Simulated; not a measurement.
# As chain started as a strip of triangles: period, moment and channels by functional, part 2 of 4

How many channels does the As chain started as a strip of triangles carry, and how sure is the answer?

DFT PBE, plane waves, PAW; relaxation of a chain's period (the session's first sound run).

So far. Step 2 (Relaxation of atoms and period, level PBE, cutoff 420 …): The cell's length comes to 2.586 Å with no moment.

## 3. The perfect wire, level PBE, k-mesh 1×1×31

This step: DFT PBE, plane waves, PAW; channels and complex bands of a perfect chain.

At the relaxed period the Bloch states of the perfect chain are found at each energy: those that move forward count the open channels, and those that decay describe how a disturbance dies away inside the wire itself. An energy step of 0.035 eV is under the 0.039 eV that the program asks for its thermal average at 300 K.

input.yaml reads:

```yaml
crystal:
  lattice:
    - [9.0, 0.0, 0.0]
    - [0.0, 7.5, 0.0]
    - [0.0, 0.0, 2.5862770129]
  atoms:
    - { symbol: As, position: [0.374392725, 0.5, 0.0] }
    - { symbol: As, position: [0.625607275, 0.5, 0.5] }
kpoints:
  mp_grid: { grid: [1, 1, 31] }
  band_path: { path: ["Γ", Z], npoints: 60 }
scf:
  occupations: { method: fermi_dirac, width: 0.05 }
hamiltonian:
  xc: pbe
output:
  transmission:
    e_range: [-2, 2]
    de: 0.035
    kmesh: [1, 1]
    reduced_basis: true
    leads: [[0, 0]]
  dos: { projected: true, e_range: [-6, 4] }
  write_potential: true
  write_density: true
  volumetric_format: npy
  elf: true
```

On the command line:

```
dft run input.yaml --threads 4 --pin off --max-ram 8192MiB --backend cpu --events-out ev --progress --plain --runs-dir out
```

Numbers of over 12 decimals in the logs are rounded to 6 here.

The program printed:

```text
[...]
Crystal: 2 atoms, lattice volume = 174.574 Å³
Basis set: ecut = 420 eV, 3435 PW (Γ)
Bands: 19, of which v1, the nominal top of the filled ones, is band 15 counted from 1 (14 counted from 0)
Symmetry: 8 space group operations
[...]
k-points: 16 of 31
[...]
SCF iter   1: F=—  HF=-9710.595422 eV  |F-HF|=—  |Δ(HF+E_count)|=         —  Δρ=2.65e-3  dr2=3.50e-2  ethr=1.77e-3  ⟨swp⟩=6.4  Hψ=1497  notcnv=0
[...]
SCF iter   7: F=-9710.593566 eV  HF=-9710.593566 eV  |F-HF|=3.85e-9  |Δ(HF+E_count)|=   8.50e-8  Δρ=1.69e-6  dr2=4.48e-9  ethr=2.21e-10  ⟨swp⟩=4.0  Hψ=958  notcnv=0
SCF 1 converged in 7 iterations: F = -9710.593566 eV  dr2 = 4.48e-9
[...]
NSCF: frozen V_eff on 61 k-points
transmission: 4 of 24 steps passed
transmission: 8 of 24 steps passed
[...]
transmission: 24 of 24 steps passed
WARN: The output density's exchange-correlation potential varies sharply where the density is thin. Do not read a vacuum level from v_tot or v_xc, or from such a field of the output density. On a cell that repeats whose density bears no net charge and no dipole along the vacuum's axis use v_es (v_loc + v_h of the components); under efield.dipole_correction with no amplitude use v_es + v_field, which holds any externa [...]
SCF converged after 7 iterations
Free energy (F): -9710.593566 eV
[...]
Internal energy: -9710.578916 eV  (E = F + TS)
E sigma→0 (E₀):  -9710.586241 eV
Entropy (-TS):   -0.014650 eV (-7.325 meV/atom)
Fermi energy:    -0.857303 eV
[...]
--- Band table (eV; the first three rows and the last of 16) ---
  k-point 0: bands = [... 11 lower, -11.6199, -4.8754, -4.2946, -1.7717, 1.0804, 2.3267, 3.4635, 4.4322]
  k-point 1: bands = [... 11 lower, -11.5982, -4.8528, -4.2721, -1.7510, 1.0973, 2.3498, 3.4865, 4.4553]
  k-point 2: bands = [... 11 lower, -11.5332, -4.7851, -4.2049, -1.6889, 1.1462, 2.4190, 3.5552, 4.2744]
  k-point 15: bands = [... 11 lower, -9.3426, -5.7799, -5.2537, 0.0006, 0.2029, 0.3231, 0.7494, 5.8462]
--- Transmission ---
  basis      : 595 plane waves across, 4 finite elements along
  points     : 1, standing for a mesh of 1 x 1
  filling    : by the input's occupations and mesh, since the crystals that have channels conduct as metals do. If one of these is a semiconductor, that mesh has misplaced its level
  energies   : 115 from -2.000000 to 1.990000 eV about the Fermi level, 0.035000 eV apart; the leads are filled to 0.000000 eV, and channels, transmission and decay are at -0.005000 eV
  crystal 0  : As2, at the sites [0, 0], period 2.5863 Å: whole cells are its period
    offset         : up to 0.0000 Å between an atom of the period and one for which it stands
    filled         : 23.6 meV over the level at which it is neutral
    channels       : 5.000000e0 a spin
    conductance    : 5.7393e14 S/m² at 300 K; may be off by some 0.0 % by where its bands' edges are placed, 0.0 % from the distance to neutral
```

Elapsed: 25 s, on 4 threads of Arm Neoverse V1, shared host; peak memory 0.73 GiB.

The column dr2 measures how far the density is from self-consistency, as an energy; F and HF (Harris–Foulkes) agree once it is small.

Numbers from this step:

```
energy at zero smearing                                  : -9710.5862 eV
channels at the energy nearest the Fermi level, one spin : 5
conductance of the lead as this run defines it           : 5.000 G₀
band gap                                                 : 0 eV
```

Table of open channels of the lead, one spin by energy, zero at the Fermi level:

energy (eV), open channels of the lead, one spin and a bar from the least value:
```
    -2.00       4.00 ####################
    -1.90       2.00 
    -1.79       2.00 
    -1.69       2.00 
    -1.58       2.00 
    -1.48       2.00 
    -1.37       2.00 
    -1.23       2.00 
    -1.12       2.00 
    -1.02       2.00 
    -0.92       2.00 
    -0.81       3.00 ##########
    -0.70       3.00 ##########
    -0.60       3.00 ##########
    -0.49       3.00 ##########
    -0.39       5.00 ##############################
    -0.28       5.00 ##############################
    -0.18       5.00 ##############################
    -0.07       5.00 ##############################
    -0.01       5.00 ##############################
     0.07       5.00 ##############################
     0.17       5.00 ##############################
     0.28       5.00 ##############################
     0.38       5.00 ##############################
     0.48       5.00 ##############################
     0.59       5.00 ##############################
     0.69       5.00 ##############################
     0.80       5.00 ##############################
     0.91       5.00 ##############################
     1.01       5.00 ##############################
     1.11       5.00 ##############################
     1.22       5.00 ##############################
     1.36       5.00 ##############################
     1.47       3.00 ##########
     1.57       3.00 ##########
     1.68       3.00 ##########
     1.78       3.00 ##########
     1.89       3.00 ##########
     1.99       4.00 ####################
```

The slowest values at each energy, most degenerate partners merged, listed up to 1.5 1/Å. Im kz of the slowest decaying states against energy, zero at the Fermi level:

```
energy (eV)  decay 1 (Å⁻¹)  decay 2 (Å⁻¹)  decay 3 (Å⁻¹)  decay 4 (Å⁻¹)
    -2.0000          0.556           1.06           1.17           1.29
    -1.7550         0.0716          0.491           1.03           1.15
    -1.5100         0.0919          0.415          0.999           1.12
    -1.2650         0.0983          0.320          0.965           1.09
    -0.9850         0.0935          0.144          0.925           1.05
    -0.7400         0.0781          0.888           1.02           1.16
    -0.4950         0.0429          0.849          0.988           1.13
    -0.2500          0.808          0.955           1.10           1.21
    -0.0050          0.764          0.920           1.07           1.19
     0.2400          0.718          0.884           1.04           1.16
     0.4850          0.667          0.847           1.01           1.13
     0.7650          0.604          0.802          0.969           1.10
     1.0100          0.541          0.760          0.935           1.07
     1.2550          0.469          0.716          0.900           1.04
     1.5000         0.0730          0.380          0.669          0.863
     1.7450          0.152          0.257          0.618          0.825
```

Electronic bands along the path, in eV, zero at the Fermi level:

```
  point  band 12  band 13  band 14  band 15  band 16  band 17  band 18  band 19
      Γ   -10.76    -4.02    -3.44    -0.91     1.94     3.18     4.32     5.29
halfway    -9.48    -2.72    -2.12    -1.09     0.25     2.10     2.97     4.57
      Z    -8.76    -4.68    -4.68     1.03     1.03     1.33     1.33     6.83
```

The electronic bands as a text plot (rows in eV, shown from -8.0 to 4.0 only):

```
    3.8 |            * *********
    3.3 |**************         **    *************
    2.8 |              ***************             *****
    2.3 |         *******           *                   ****
    1.8 |*********       ***         **                     ****
    1.3 |                   **         **      ******************
    0.8 |                     *         *******             *****
    0.3 |                      ** ******   ***          ****
   -0.2 |                 *********           **********
   -0.7 |*****************         **           ****
   -1.2 |                            *     *****
   -1.7 |                             *****
   -2.2 |                        ***** *************
   -2.7 |                ******** *****   **        ***
   -3.2 |**************** ********          **         ***
   -3.7 |    *************                    ***         ***
   -4.2 |****                                    **          ***
   -4.7 |                                          **          **
   -5.2 |                                            **********
   -5.7 |
   -6.2 |
   -6.7 |
   -7.2 |
   -7.7 |                                           *******
         Γ                                                      Z
```

Valence density in the ca plane at fractional y = 0.500, with atoms of As within 0.2 Å of it. It is the smooth field of the valence electrons, not physical close to the nuclei.

Values in e/Å³, 24 rows by 13 columns, each cell a mean:
```
 0  0  0  0  0  0  0  0  0  0  0  0  0
 0  0  0  0  0  0  0  0  0  0  0  0  0
 0  0  0  0  0  0  0  0  0  0  0  0  0
 0  0  0  0  0  0  0  0  0  0  0  0  0
 0  0  0  0  0  0  0  0  0  0  0  0  0
 0  0  0  0  0  0  0  0  0  0  0  0  0
 0  0  0  0  1  1  1  1  1  1  0  0  0
 0  0  0  1  2  5  8  8  5  2  1  0  0
 0  0  1  2  6 16 28 28 16  6  2  1  0
 0  0  1  1  4 10 17 17 10  4  1  1  0
 0  0  0  1  1  2  3  3  2  1  1  0  0
 0  0  0  0  0  0  1  1  0  0  0  0  0
 1  1  1  1  0  0  0  0  0  0  1  1  1
 9  7  3  1  1  0  0  0  0  1  1  3  7
29 22 10  3  1  0  0  0  0  1  3 10 22
20 15  7  2  1  0  0  0  0  1  2  7 15
 3  2  1  1  0  0  0  0  0  0  1  1  2
 0  0  0  0  0  0  0  0  0  0  0  0  0
 0  0  0  0  0  0  0  0  0  0  0  0  0
 0  0  0  0  0  0  0  0  0  0  0  0  0
 0  0  0  0  0  0  0  0  0  0  0  0  0
 0  0  0  0  0  0  0  0  0  0  0  0  0
 0  0  0  0  0  0  0  0  0  0  0  0  0
 0  0  0  0  0  0  0  0  0  0  0  0  0
```
Columns run along c (2.6 Å), rows up along a (9.0 Å). Atoms in or near the plane, at fractional coordinates: As at (0.00, 0.37), As at (0.50, 0.63).

Electrostatic potential energy in the ca plane at fractional y = 0.500, with atoms of As within 0.2 Å of it. With pseudopotentials it is smooth inside the atoms' cores, unlike the true potential.

Ten even steps from '_' (-20 eV) to '@' (13 eV), each cell a mean:
```
##########################
##########################
##########################
############****##########
**************************
********++++++++++++******
**++++==::........::==++++
++==::__..--****--..__::==
==--____==@@@@@@@@==____--
====..__::##%%%%##::__..==
++++==::____....____::==++
========------------======
......::==++++++++==::....
++==::__..==++++==..__::==
@@@@##..__::====::__..##@@
@@%%++..__--====--__..++%%
....__..--++++++++--..__..
----==++++********++++==--
**************************
**********########********
##########################
##########################
##########################
##########################
```
Columns run along c (2.6 Å; values clipped at the 3rd and 97th percentile), rows up along a (9.0 Å). Atoms in or near the plane, at fractional coordinates: As at (0.00, 0.37), As at (0.50, 0.63).

ELF in the ca plane at fractional y = 0.500, with atoms of As within 0.2 Å of it. It is the smooth field of the valence electrons, not physical close to the nuclei.

Ten even steps from '0' (0.00) to '9' (0.72), each cell a mean:
```
0000000000000
0000000000000
0000000000000
0001223322100
1124567765421
2357899998753
4578999999875
6789875578987
6677534435776
5567633336765
5567766667765
6677777777776
7777665566777
4467765567764
4246766667642
4458876678854
8899875578998
9999754457999
8876422224678
5443110011344
1110000000011
0000000000000
0000000000000
0000000000000
```
Columns run along c (2.6 Å), rows up along a (9.0 Å). Atoms in or near the plane, at fractional coordinates: As at (0.00, 0.37), As at (0.50, 0.63).

By hand: the program gives 5.7393 × 10^14 S/m² over the cell's cross-section of 67.50 Å² = 6.750 × 10^-19 m², so one cell conducts 3.874 × 10^-4 S. Divided by G0 = 2e²/h = 7.748 × 10^-5 S this is 5.00 G0, a resistance of 2.58 kΩ.

At the computed energy nearest the Fermi level there are 5 channels a spin, and the thermal average gives 5.00 G₀.

## 4. The relaxed wire

This step: DFT RPBE, plane waves, PAW; relaxation of a chain's period.

The relaxation is repeated under another functional. RPBE strengthens the exchange enhancement and tends to longer, weaker bonds than PBE.

input.yaml reads:

```yaml
crystal:
  lattice:
    - [9.0, 0.0, 0.0]
    - [0.0, 7.5, 0.0]
    - [0.0, 0.0, 2.32883]
  atoms:
    - { symbol: As, position: [0.389462222, 0.5, 0.0], spin: 0.3 }
    - { symbol: As, position: [0.610537778, 0.5, 0.5], spin: 0.3 }
magnetization:
  spin_polarized: true
kpoints:
  mp_grid: { grid: [1, 1, 35] }
scf:
  occupations: { method: fermi_dirac, width: 0.05 }
hamiltonian:
  xc: rpbe
relax:
  cell: { fix: [a, b, alpha, beta, gamma] }
  max_steps: 60
```

The program printed:

```text
[...]
Crystal: 2 atoms, lattice volume = 157.196 Å³
Basis set: ecut = 420 eV, 3033 PW (Γ), exchange–correlation on 128×108×32 points (8 copies of the dense FFT grid, shifted against one another)
Bands: 20, of which v1, the nominal top of the filled ones, is band 15 counted from 1 (14 counted from 0)
Symmetry: 8 space group operations
[...]
-0.000000       0.232033       0.000000
       -0.000000       0.000000       0.036280
  P = ⅓ Tr σ = 0.0372 GPa (0.372 kbar)
--- Relaxed structure (7 steps of the walk, 7 accepted, 1 SCFs on fresh bases) ---
[...]
cell:  # Å, volume = 175.6268 Å³
    - [9.0, 0, 0]
    - [0, 7.5, 0]
    - [0, 0, 2.601879]
  atoms:
    - { symbol: As, position: [0.373763, 0.5, 0] }
    - { symbol: As, position: [0.626237, 0.5, 0.500000] }
[key lines of the parts left out:]
SCF converged after 6 iterations
Magnetization: -0.0000 μB (15.0000 up, 15.0000 down)
Free energy (F): -9722.538876 eV
Fermi energy:    -0.839430 eV
```

Run time: 17 s. Hardware: 4 threads; peak memory 0.44 GiB.

Step by step:

```
step  energy less that of the first step (eV)  largest force component (eV/Å)  pressure (GPa)  volume (Å³)
   1                                   0.0000                          4.6803            8.32       157.20
   2                                  -1.0305                          1.5582            3.04       164.89
   3                                  -1.2352                          0.4207            1.08       169.64
   4                                  -1.2729                          0.0949            0.29       172.85
   5                                  -1.2831                          0.0241           -0.15       176.79
   6                                  -1.2849                          0.0372            0.07       175.09
   7                                  -1.2853                          0.0062            0.01       175.63
  8*                                  -1.2875                          0.0062            0.04       175.63
```

Relaxation steps marked * repeat the geometry before them on a plane-wave basis chosen anew for their cell, so energy and pressure can jump there.

The run keeps the 8 symmetry operations that it works with, so distortions that break them were not tested.

| cell as run | before | after | change |
| --- | --- | --- | --- |
| c (Å) | 2.329 | 2.602 | +11.7 % |

The atoms that moved most (Å, along periodic axes as changes of fractional coordinates times the final cell, across vacuum about the mean position):

| atom | dx | dy | dz | length |
| --- | --- | --- | --- | --- |
| As1 | -0.141 | 0.000 | 0.000 | 0.141 |
| As2 | 0.141 | 0.000 | 0.000 | 0.141 |

The relaxed structure:

```xyz
2
Lattice="9.0000 0.0000 0.0000 0.0000 7.5000 0.0000 0.0000 0.0000 2.6019" Properties=species:S:1:pos:R:3
As    3.3639    3.7500    0.0000
As    5.6361    3.7500    1.3009
```

The cell's length comes to 2.602 Å, +0.6 % against the first run, with no moment.

The cell grew by 11.7 % in its periodic edges. From the first step to the last the energy fell by 1.288 eV, across changes of basis, and the largest move was 0.14 Å (As1 and 1 other atom alike).

## 5. The perfect wire, level RPBE, k-mesh 1×1×31

This step: DFT RPBE, plane waves, PAW; channels and complex bands of a perfect chain.

The channels are counted again under RPBE, at the period that it gave.

input.yaml reads:

```yaml
crystal:
  lattice:
    - [9.0, 0.0, 0.0]
    - [0.0, 7.5, 0.0]
    - [0.0, 0.0, 2.6018786748]
  atoms:
    - { symbol: As, position: [0.373762682, 0.5, 0.0] }
    - { symbol: As, position: [0.626237318, 0.5, 0.5] }
kpoints:
  mp_grid: { grid: [1, 1, 31] }
  band_path: { path: ["Γ", Z], npoints: 60 }
scf:
  occupations: { method: fermi_dirac, width: 0.05 }
hamiltonian:
  xc: rpbe
output:
  transmission:
    e_range: [-2, 2]
    de: 0.035
    kmesh: [1, 1]
    reduced_basis: true
    leads: [[0, 0]]
  dos: { projected: true, e_range: [-6, 4] }
```

The program printed:

```text
[...]
Crystal: 2 atoms, lattice volume = 175.627 Å³
Basis set: ecut = 420 eV, 3451 PW (Γ)
Bands: 19, of which v1, the nominal top of the filled ones, is band 15 counted from 1 (14 counted from 0)
Symmetry: 8 space group operations
[...]
k-points: 16 of 31
[...]
k-point 15: bands = [... 11 lower, -9.2736, -5.6880, -5.1788, 0.0252, 0.2324, 0.3378, 0.7691, 5.8945]
--- Transmission ---
  basis      : 595 plane waves across, 4 finite elements along
  points     : 1, standing for a mesh of 1 x 1
[...]
crystal 0  : As2, at the sites [0, 0], period 2.6019 Å: whole cells are its period
[...]
filled         : 24.9 meV over the level at which it is neutral
    channels       : 5.000000e0 a spin
[...]
[key lines of the parts left out:]
SCF converged after 7 iterations
Free energy (F): -9722.531171 eV
Fermi energy:    -0.811647 eV
```

The job ended after 25 s (4 threads; peak memory 0.7 GiB; 89 s of CPU time).

At the computed energy nearest the Fermi level there are 5 channels a spin, and the thermal average gives 5.00 G₀.

(Part 2 of 4 ends here.)

[Logs are printed without paths, hosts, clocks, repeated set-up lines and the standing remarks that a program may print on its own settings, such as how far it seeks lower states.]

[Hosts, paths, dates, database ids (printed as entryN), source tags and the programs' standing remarks are cut or masked in the printed files.]
